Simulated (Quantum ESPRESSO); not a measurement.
# LiF (Griceite, Fm-3m): the F K absorption edge, part 2 of 3

Aim: the near-edge shape at the F K edge of LiF (Griceite, Fm-3m), and what the core hole does to it.

Quantum ESPRESSO 7.5; X-ray absorption near-edge structure, plane-wave PAW PBE, one-electron final states by a Lanczos continued fraction.

So far. Step 2 (The field without a hole): The mesh shows a gap of 9.07 eV, so the hole is first treated in a charged cell, without the excited electron. Step 3 (Spectrum without a core hole, F atom 1): Main maxima below 24 eV (height): 4.0 eV (1.45), 6.4 eV (3.07), 10.3 eV (2.63) and 21.2 eV (0.59). A K edge sees empty p states on the absorber.

### 6. The atom with a core hole

Level of this step: all-electron atom with a core hole and its PAW potential, PBE, scalar-relativistic (Quantum ESPRESSO).

The final state has one core electron fewer, so a PAW data set is made for an atom with that hole.

F.pbe-n-kjpaw-1sch.ld1.in

```
&input
   title='F', zed=9., rel=1, iswitch=3, dft='PBE',
   config='1s1 2s2 2p6'
/
&inputp
   file_pseudopw='F.pbe-n-kjpaw-1sch.UPF', author='',
   lpaw=.true.,
   pseudotype=3,
   lloc=-1,
   rcloc=0.9,
   which_augfun='PSQ',
   rmatch_augfun_nc=.true.,
   nlcc=.true.,
   new_core_ps=.true.,
   rcore=0.7,
   tm=.true.,
   zval=8,
   lgipaw_reconstruction=.true., use_paw_as_gipaw=.true.
/
4
2S  1  0  2.00  0.00  1.00  1.30  0.0
2S  1  0  0.00  0.40  1.00  1.30  0.0
2P  2  1  6.00  0.00  0.90  1.40  0.0
2P  2  1  0.00  0.15  0.90  1.40  0.0
```

Started as:

```
$ ld1.x < F.pbe-n-kjpaw-1sch.ld1.in > F.pbe-n-kjpaw-1sch.ld1.out
```

The log of the run:

```text
     [... banner and references ...]
PAW data will be used for GIPAW calculation
     --------------------------- All-electron run ----------------------------

     F
     scalar relativistic calculation

     atomic number is  9.00
     dft =PBE   lsd =0 sic =0 latt =0  beta=0.20 tr2=1.0E-14
     Exchange-correlation= PBE
                           (   1   4   3   4   0   0   0)
     mesh =1105 r(mesh) =  99.76081 a.u. xmin = -7.00 dx = 0.01250
     1 Ry =  13.60569312 eV, c = 137.03599908

     n l     nl                  e(Ry)          e(Ha)          e(eV)
     1 0     1S 1( 1.00)       -53.7176       -26.8588      -730.8650
     2 0     2S 1( 2.00)        -2.3873        -1.1937       -32.4815
     2 1     2P 1( 6.00)        -1.0158        -0.5079       -13.8204

     final scf error:  9.3E-16 reached in  26 iterations

     Etot =    -149.136729 Ry,     -74.568364 Ha,   -2029.108564 eV

     Ekin =     148.815989 Ry,      74.407994 Ha,    2024.744676 eV
     Encl =    -370.415504 Ry,    -185.207752 Ha,   -5039.759674 eV
     Eh   =      89.485097 Ry,      44.742548 Ha,    1217.506763 eV
     Exc  =     -17.022310 Ry,      -8.511155 Ha,    -231.600329 eV

     normalization and overlap integrals

     s(1S/1S) =  1.000000  <r> =   0.1706  <r2> =    0.0392  r(max) =   0.1111
     s(1S/2S) = -0.000309
     s(2S/2S) =  1.000000  <r> =   0.9474  <r2> =    1.0970  r(max) =   0.7155
     s(2P/2P) =  1.000000  <r> =   0.9769  <r2> =    1.2797  r(max) =   0.6236

     ------------------------ End of All-electron run ------------------------

     --------------------- Generating PAW atomic setup --------------------

      Generating local potential from pseudized AE potential:
      Matching radius rcloc =   0.9000

[...]
(   1   4   3   4   0   0   0)
     mesh =1105 r(mesh) =  99.76081 a.u. xmin = -7.00 dx = 0.01250
     1 Ry =  13.60569312 eV, c = 137.03599908

     n l     nl                  e(Ry)          e(Ha)          e(eV)
[...]
final scf error:  9.3E-16 reached in  26 iterations

     Etot =    -149.136729 Ry,     -74.568364 Ha,   -2029.108564 eV

     Ekin =     148.815989 Ry,      74.407994 Ha,    2024.744676 eV
     Encl =    -370.415504 Ry,    -185.207752 Ha,   -5039.759674 eV
     Eh   =      89.485097 Ry,      44.742548 Ha,    1217.506763 eV
     Exc  =     -17.022310 Ry,      -8.511155 Ha,    -231.600329 eV

     normalization and overlap integrals

     s(1S/1S) =  1.000000  <r> =   0.1706  <r2> =    0.0392  r(max) =   0.1111
     s(1S/2S) = -0.000309
     s(2S/2S) =  1.000000  <r> =   0.9474  <r2> =    1.0970  r(max) =   0.7155
     s(2P/2P) =  1.000000  <r> =   0.9769  <r2> =    1.2797  r(max) =   0.6236

     ------------------------ End of All-electron run ------------------------

     ---------------------- Testing the pseudopotential ----------------------

     F
     scalar relativistic calculation

     atomic number is  9.00   valence charge is  8.00
     dft = SLA  PW   PBX  PBC   lsd =0 sic =0 latt =0  beta=0.20 tr2=1.0E-14
     mesh =1105 r(mesh) =  99.76081 xmin = -7.00 dx = 0.01250

     n l     nl             e AE (Ry)        e PS (Ry)    De AE-PS (Ry)
     1 0     2S   1( 2.00)       -2.38734       -2.38734        0.00000
     2 1     2P   1( 6.00)       -1.01578       -1.01578        0.00000

     eps = 4.1E-17  iter =  4

     Etot =    -149.136729 Ry,     -74.568364 Ha,   -2029.108564 eV
     Etotps =   -73.600392 Ry,     -36.800196 Ha,   -1001.384345 eV

     Ekin =      70.206890 Ry,      35.103445 Ha,     955.213402 eV
     Encl =    -188.305643 Ry,     -94.152822 Ha,   -2562.028797 eV
     Ehrt =      61.520669 Ry,      30.760335 Ha,     837.031343 eV
     Ecxc =     -17.022308 Ry,      -8.511154 Ha,    -231.600293 eV
     (Ecc =      -0.030274 Ry,      -0.015137 Ha,      -0.411898 eV)

     ---------------------- End of pseudopotential test ----------------------
```

The job ended after 0.78 s (1 MPI rank of Arm Neoverse N1, shared host; peak memory 0.12 GiB).

Removing the core electron and adding it to the valence shell costs the free atom 685.1 eV.

### 7. Supercell with FCH, F atom 1

The holes are 5.7 Å apart. The excited electron is left out and a uniform background balances the charge.

scf.in

```
&control
   calculation='scf', prefix='x', pseudo_dir='../pp', outdir='tmp', tprnfor=.true.
/
&system
   ibrav=0, nat=16, ntyp=3, nbnd=44
   ecutwfc=57, ecutrho=360
   occupations='fixed'
   tot_charge=1
/
&electrons
   conv_thr=1.6e-07, electron_maxstep=120
   mixing_beta=0.5
/
ATOMIC_SPECIES
Fh 1.0 F.pbe-n-kjpaw-1sch.UPF
F 1.0 F.pbe-n-kjpaw.UPF
Li 1.0 Li.pbe-sl-kjpaw.UPF
CELL_PARAMETERS angstrom
  0.00000000 4.02800000 4.02800000
  4.02800000 0.00000000 4.02800000
  4.02800000 4.02800000 0.00000000
ATOMIC_POSITIONS crystal
Fh   0.25000000 0.25000000 0.25000000
F    0.25000000 0.25000000 0.75000000
F    0.25000000 0.75000000 0.25000000
F    0.75000000 0.25000000 0.25000000
F    0.25000000 0.75000000 0.75000000
F    0.75000000 0.25000000 0.75000000
F    0.75000000 0.75000000 0.25000000
F    0.75000000 0.75000000 0.75000000
Li   0.00000000 0.00000000 0.00000000
Li   0.00000000 0.00000000 0.50000000
Li   0.00000000 0.50000000 0.00000000
Li   0.50000000 0.00000000 0.00000000
Li   0.00000000 0.50000000 0.50000000
Li   0.50000000 0.00000000 0.50000000
Li   0.50000000 0.50000000 0.00000000
Li   0.50000000 0.50000000 0.50000000
K_POINTS automatic
4 4 4 0 0 0
```

Started as:

```
$ OMP_NUM_THREADS=1 mpirun --oversubscribe --bind-to none -np 8 pw.x -nk 8 -in scf.in > scf.out
```

The log of the run:

```text
     [... banner and references ...]
[banner, memory and clock lines left out]
using ibrav=0 with symmetry is DISCOURAGED, use correct ibrav instead

     G-vector sticks info

     bravais-lattice index     =            0
     lattice parameter (alat)  =      10.7647  a.u.
     unit-cell volume          =     882.0536 (a.u.)^3
     number of atoms/cell      =           16
     number of atomic types    =            3
     number of electrons       =        80.00
     number of Kohn-Sham states=           44
     kinetic-energy cutoff     =      57.0000  Ry
     charge density cutoff     =     360.0000  Ry
     scf convergence threshold =      1.6E-07
     mixing beta               =       0.5000
     number of iterations used =            8  plain     mixing
     Exchange-correlation= SLA  PW   PBX  PBC
                           (   1   4   3   4   0   0   0)

     celldm(1)=  10.764735  celldm(2)=   0.000000  celldm(3)=   0.000000
     celldm(4)=   0.000000  celldm(5)=   0.000000  celldm(6)=   0.000000

     crystal axes: (cart. coord. in units of alat)
               a(1) = (   0.000000   0.707107   0.707107 )
               a(2) = (   0.707107   0.000000   0.707107 )
               a(3) = (   0.707107   0.707107   0.000000 )

     reciprocal axes: (cart. coord. in units 2 pi/alat)
               b(1) = ( -0.707107  0.707107  0.707107 )
               b(2) = (  0.707107 -0.707107  0.707107 )
               b(3) = (  0.707107  0.707107 -0.707107 )

     ../pp/F.pbe-n-kjpaw-1sch.UPF
     Pseudo is Projector augmented-wave + core cor, Zval =  8.0
     Shape of augmentation charge: PSQ
     Using radial grid of 1105 points,  4 beta functions with:
                l(1) =   0
[...]
ethr =  4.46E-10,  avg # of iterations =  1.0

     total energy              =    -611.78842531 Ry
     estimated scf accuracy    <       0.00000020 Ry

     iteration # 10     ecut=    57.00 Ry     beta= 0.50
     Davidson diagonalization with overlap
     ethr =  2.51E-10,  avg # of iterations =  2.0

     End of self-consistent calculation

          k = 0.0000 0.0000 0.0000 (  6375 PWs)   bands (ev):

   -40.0827 -40.0383 -40.0383 -40.0383 -40.0228 -40.0228 -39.1244 -39.1219
   -28.2242 -18.5923 -18.2909 -18.2909 -18.2909 -18.0263 -18.0263 -17.5499
    -9.5993  -9.5993  -9.5993  -1.4413  -1.4413  -1.4413  -1.1836  -0.8598
    -0.8598  -0.8598   0.1877   0.1877   0.1877   0.7494   0.7494   0.7494
     0.9976   0.9976   0.9976   1.0778   1.0778   1.4979   1.4979   1.4979
     9.1652  11.5906  11.8468  11.8468

     [... bands of 7 further k-points ...]

     highest occupied, lowest unoccupied level (ev):     1.4979    9.1652

!    total energy              =    -611.78842535 Ry
     total all-electron energy =     -1670.213874 Ry
     estimated scf accuracy    <          1.2E-09 Ry

     The total energy is the sum of the following terms:
     one-electron contribution =    -233.83349764 Ry
     hartree contribution      =     150.51928738 Ry
     xc contribution           =    -108.64547978 Ry
     ewald contribution        =    -337.17904758 Ry
     one-center paw contrib.   =     -82.64968773 Ry

     convergence has been achieved in  10 iterations

     Forces acting on atoms (cartesian axes, Ry/au):

     atom    1 type  1   force =     0.00000000    0.00000000    0.00000000
     atom    2 type  2   force =    -0.00000000   -0.00000000   -0.00000000
     atom    3 type  2   force =     0.00000000   -0.00000000   -0.00000000
[...]
atom   15 type  3   force =     0.00000000   -0.00000000    0.06870797
     atom   16 type  3   force =     0.00000000   -0.00000000   -0.00000000

     Total force =     0.168299     Total SCF correction =     0.000009

     XML data file, charge density, pseudopotentials, collected wavefunctions
```

Run time: 30 s. Hardware: 8 MPI ranks; peak memory 0.17 GiB.

Energy with the hole: -22724.417 eV, cores included.

### 8. Spectrum with FCH, F atom 1

The Lanczos recursion gives the spectrum without computing empty bands; each polarisation needs a run of its own on the full k mesh. xe0 is set between filled and empty states, and states below it are cut. The file of filecore holds the core orbital, taken from the hole-free data set.

xspectra.in

```
&input_xspectra
   calculation='xanes_dipole', edge='K'
   prefix='x', outdir='tmp', xiabs=1, xe0=5.3316
   xonly_plot=.false., x_save_file='xanes.sav'
   xniter=3000, xcheck_conv=20, xerror=0.005
   xcoordcrys=.false., xepsilon(1)=1, xepsilon(2)=0, xepsilon(3)=0
/
&plot
   xnepoint=413, xemin=-10, xemax=45, terminator=.true., cut_occ_states=.true.
   xgamma=0.4
/
&pseudos
   filecore='../F.wfc'
/
&cut_occ
   cut_desmooth=0.1, cut_stepl=0.05, cut_stepu=0.05, cut_ierror=1e-5
/
5 5 5 0 0 0
```

Started as:

```
$ OMP_NUM_THREADS=1 mpirun --oversubscribe --bind-to none -np 8 xspectra.x -nk 8 -in xspectra.in > xspectra.out
```

The log of the run:

```text
     [... banner and references ...]
Reading input_file

     calculation: xanes_dipole

     xepsilon  [cartesian coordinates]:   1.000000   0.000000   0.000000

     xonly_plot: FALSE
        => complete calculation: Lanczos + spectrum plot

     filecore (core-wavefunction file): ../F.wfc

     main plot parameters:
        cut_occ_states: TRUE
        gamma_mode:  constant
        -> using xgamma [eV]:  0.40
        xemin [eV]: -10.00
        xemax [eV]:  45.00
        xnepoint:  413
        xe0 [eV]:   5.331600 (energy zero read in input file)

     WARNING: variable ef_r is obsolete

                      Reading SCF save directory: x.save

     tmp/x.save/

     Exchange-correlation= PBE
                           (   1   4   3   4   0   0   0)

     G-vector sticks info

                           Getting the Fermi energy

     From SCF save directory:
        ehomo [eV]:    1.4979 (highest occupied level)
        elumo [eV]:    9.1652 (lowest occupied level)
        ef    [eV]:    1.4979

     -> ef (in eV) will be written in x_save_file

                           Energy zero of the spectrum

     -> ef will NOT be used as energy zero of the spectrum
       (because xe0 read in input file)

     G-vector sticks info

     bravais-lattice index     =            0
     lattice parameter (alat)  =      10.7647  a.u.
     unit-cell volume          =     882.0536 (a.u.)^3
     number of atoms/cell      =           16
     number of atomic types    =            3
     number of electrons       =        80.00
     number of Kohn-Sham states=           44
     kinetic-energy cutoff     =      57.0000  Ry
     charge density cutoff     =     360.0000  Ry
     Exchange-correlation= PBE
                           (   1   4   3   4   0   0   0)

     celldm(1)=  10.764735  celldm(2)=   0.000000  celldm(3)=   0.000000
     celldm(4)=   0.000000  celldm(5)=   0.000000  celldm(6)=   0.000000

     crystal axes: (cart. coord. in units of alat)
               a(1) = (   0.000000   0.707107   0.707107 )
               a(2) = (   0.707107   0.000000   0.707107 )
               a(3) = (   0.707107   0.707107   0.000000 )

     reciprocal axes: (cart. coord. in units 2 pi/alat)
               b(1) = ( -0.707107  0.707107  0.707107 )
               b(2) = (  0.707107 -0.707107  0.707107 )
               b(3) = (  0.707107  0.707107 -0.707107 )

     ../pp/F.pbe-n-kjpaw-1sch.UPF
     Pseudo is Projector augmented-wave + core cor, Zval =  8.0
     Shape of augmentation charge: PSQ
     Using radial grid of 1105 points,  4 beta functions with:
                l(1) =   0
                l(2) =   0
                l(3) =   1
                l(4) =   1
     Q(r) pseudized with 0 coefficients

     ../pp/F.pbe-n-kjpaw.UPF
     Pseudo is Projector augmented-wave + core cor, Zval =  7.0
     Shape of augmentation charge: PSQ
     Using radial grid of 1105 points,  4 beta functions with:
                l(1) =   0
                l(2) =   0
                l(3) =   1
                l(4) =   1
     Q(r) pseudized with 0 coefficients

     PseudoPot. #3 for Li:     Pseudo is Projector augmented-wave, Zval =  3.0

     atomic species   valence    mass     pseudopotential
     Fh                8.00     1.00000     F ( 1.00)
     F                 7.00     1.00000     F ( 1.00)
     Li                3.00     1.00000     Li( 1.00)

     48 Sym. Ops., with inversion, found

   Cartesian axes

     site n.     atom                  positions (alat units)
         1        Fh     tau(   1) = (   0.3535534   0.3535534   0.3535534  )
         2        F      tau(   2) = (   0.7071068   0.7071068   0.3535534  )
         3        F      tau(   3) = (   0.7071068   0.3535534   0.7071068  )
         4        F      tau(   4) = (   0.3535534   0.7071068   0.7071068  )
         5        F      tau(   5) = (   1.0606602   0.7071068   0.7071068  )
         6        F      tau(   6) = (   0.7071068   1.0606602   0.7071068  )
         7        F      tau(   7) = (   0.7071068   0.7071068   1.0606602  )
[...]
12        Li     tau(  12) = (   0.0000000   0.3535534   0.3535534  )
        13        Li     tau(  13) = (   0.7071068   0.3535534   0.3535534  )
        14        Li     tau(  14) = (   0.3535534   0.7071068   0.3535534  )
        15        Li     tau(  15) = (   0.3535534   0.3535534   0.7071068  )
        16        Li     tau(  16) = (   0.7071068   0.7071068   0.7071068  )

     number of k points=   125

     Number of k-points >= 100: set verbosity='high' to print them.

     Dense  grid:   101597 G-vectors     FFT dimensions: (  72,  72,  72)

     Smooth grid:    51253 G-vectors     FFT dimensions: (  54,  54,  54)

     The potential is recalculated from file :
     tmp/x.save/charge-density

     Starting wfcs are   72 atomic wfcs
     Checking if some PAW data can be deallocated...

               Reading core wavefunction file for the absorbing atom

     ../F.wfc successfully read

                              Attributing the PAW radii
                     for the absorbing atom [units: Bohr radius]

        PAW proj 1: r_paw(l= 0)= 1.95  (1.5*r_cut)
        PAW proj 2: r_paw(l= 0)= 1.95  (1.5*r_cut)
        PAW proj 3: r_paw(l= 1)= 2.10  (1.5*r_cut)
        PAW proj 4: r_paw(l= 1)= 2.10  (1.5*r_cut)

        NB: The calculation will not necessary use all these r_paw values.
            - For a edge in the electric-dipole approximation,
              only the r_paw(l=1) values are used.
            - For a K edge in the electric-quadrupole approximation,
              only the r_paw(l=2) values are used.

            - For a L2 or L3 edge in the electric-quadrupole approximation,

              all projectors (s, p and d) are used.

                          Starting XANES calculation
                     in the electric dipole approximation

     Method of calculation based on the Lanczos recursion algorithm
        - STEP 1: Construction of a kpoint-dependent Lanczos basis,
          in which the Hamiltonian is tridiagonal (each 'iter'
          corresponds to the calculation of one more Lanczos vector)
        - STEP 2: Calculation of the cross-section as a continued fraction
          averaged over the k-points.

     ... Begin STEP 1 ...

        Radial transition matrix element(s) used in the calculation of the
        initial vector of the Lanczos basis (|tilde{phi}_abs> normalized)
        | For PAW proj. (l=1) #1: radial matrix element =   0.145259052
        | For PAW proj. (l=1) #2: radial matrix element =   0.191705787

NB: the    16 k-point are not all listed below because npool=  8
        |-------------------------------------------------------------
        ! k-point #     1:  ( 0.0000,  0.0000,  0.0000),  0.0160,   1
        |-------------------------------------------------------------
 okvan= T
        |   Norm of the initial Lanczos vector: 0.81864600E-01
        |   Estimated error at iter     20:   0.99487878
        |   Estimated error at iter     40:   0.22232727
        |   Estimated error at iter     60:   0.20316888
        |   Estimated error at iter     80:   0.04423125
        |   Estimated error at iter    100:   0.01124798
[...]
!   => CONVERGED at iter    140 with error=  0.00054920
        |-------------------------------------------------------------
        ! k-point #     2:  ( 0.1414,  0.1414, -0.1414),  0.0160,   1
        |-------------------------------------------------------------
 okvan= T
        |   Norm of the initial Lanczos vector: 0.81876103E-01
[...]
!   => CONVERGED at iter    360 with error=  0.00362117
        |-------------------------------------------------------------
     [... 13 further k-points ...]
        ! k-point #    16:  ( 0.4243, -0.4243,  0.4243),  0.0160,   1
        |-------------------------------------------------------------
 okvan= T
        |   Norm of the initial Lanczos vector: 0.81877552E-01
[...]
|   Estimated error at iter    340:   0.00925685
        |   Estimated error at iter    360:   0.00596968
        |   Estimated error at iter    380:   0.01037835
        !   => CONVERGED at iter    400 with error=  0.00346116

     Results of STEP 1 successfully written in x_save_file
     x_save_file name:
     ->  xanes.sav
     x_save_file version:  2

     ... End STEP 1 ...

     ... Begin STEP 2 ...

     The spectrum is calculated using the following parameters:
        xe0 [eV]:    5.3316
        the occupied states are elimintate from the spectrum
        xemin [eV]: -10.00
        xemax [eV]:  45.00
        xnepoint:  413
        constant broadening parameter [eV]:    0.400
        Core level energy [eV]:  -696.7
         (from electron binding energy of neutral atoms in X-ray data booklet)

     Cross-section successfully written in xanes.dat

     ... End STEP 2 ...

                                END JOB XSpectra
```

Elapsed: 2 min, on 8 MPI ranks; peak memory 0.13 GiB.

The F K spectrum, F atom 1, full core hole (charged cell) (energy from the lowest empty level; intensity scaled to a mean of 1 over the first 20 eV; the points at xe0, where the cut of filled states can leave a spike, are interpolated):

```tsv
E (eV)	intensity
-2.0	0.06
-1.4	0.07
-0.8	0.09
-0.2	0.13
0.4	0.22
1.0	0.37
1.6	0.56
2.2	1.24
2.8	2.28
3.4	2.49
4.0	2.54
4.6	2.48
5.2	2.71
5.8	2.77
6.4	2.25
7.0	1.87
7.6	1.24
8.2	1.15
8.8	0.82
9.4	0.76
10.0	0.73
10.6	1.31
11.2	1.48
11.8	0.82
12.4	0.44
13.0	0.33
13.6	0.29
14.2	0.24
14.8	0.22
15.4	0.26
16.0	0.17
16.6	0.18
17.2	0.20
17.8	0.17
18.4	0.19
19.0	0.20
19.6	0.26
20.2	0.33
20.8	0.37
21.4	0.61
22.0	0.81
22.6	0.71
23.2	0.59
23.8	0.74
24.4	1.07
25.0	1.10
25.6	1.30
26.2	2.16
26.8	1.96
27.4	1.91
28.0	1.64
28.6	1.23
29.2	1.11
29.8	0.60
30.4	0.41
31.0	0.30
31.6	0.25
```

Main maxima below 24 eV (height): 3.5 eV (2.55), 4.3 eV (2.72), 5.5 eV (3.04), 11.0 eV (1.70) and 21.9 eV (0.82). 

The hole costs E(hole) − E(ground) = 688.12 eV, and the lowest empty level of the hole cell lies at 9.16 eV, which puts the zero at 697.29 eV. One term is added: -9.97 eV, since the hole is spin-paired here and a spin-polarised one costs that much less in the free atom (computed apart). The photon energy is then 687.32 eV. The functional and the charged cell's background leave an error of a few eV in such absolute values.

[end of part 2 of 3]

[Banner, clock and machine lines of the logs are left out without a mark of their own.]

[Logs are printed without paths, hosts, clocks, repeated set-up lines and the standing remarks that a program may print on its own settings, such as how far it seeks lower states.]

[Hosts, paths, dates, database ids (printed as entryN), source tags and the programs' standing remarks are cut or masked in the printed files.]

[Lists of maxima count a maximum above −3 eV only where it reaches 4 % of the highest in the window and stands out from its surroundings by 2 % of it (1.5 % where it reaches 55 %); shoulders and weaker maxima are passed over, and of the rest the first, up to two pre-edge ones and the few strongest are named.]
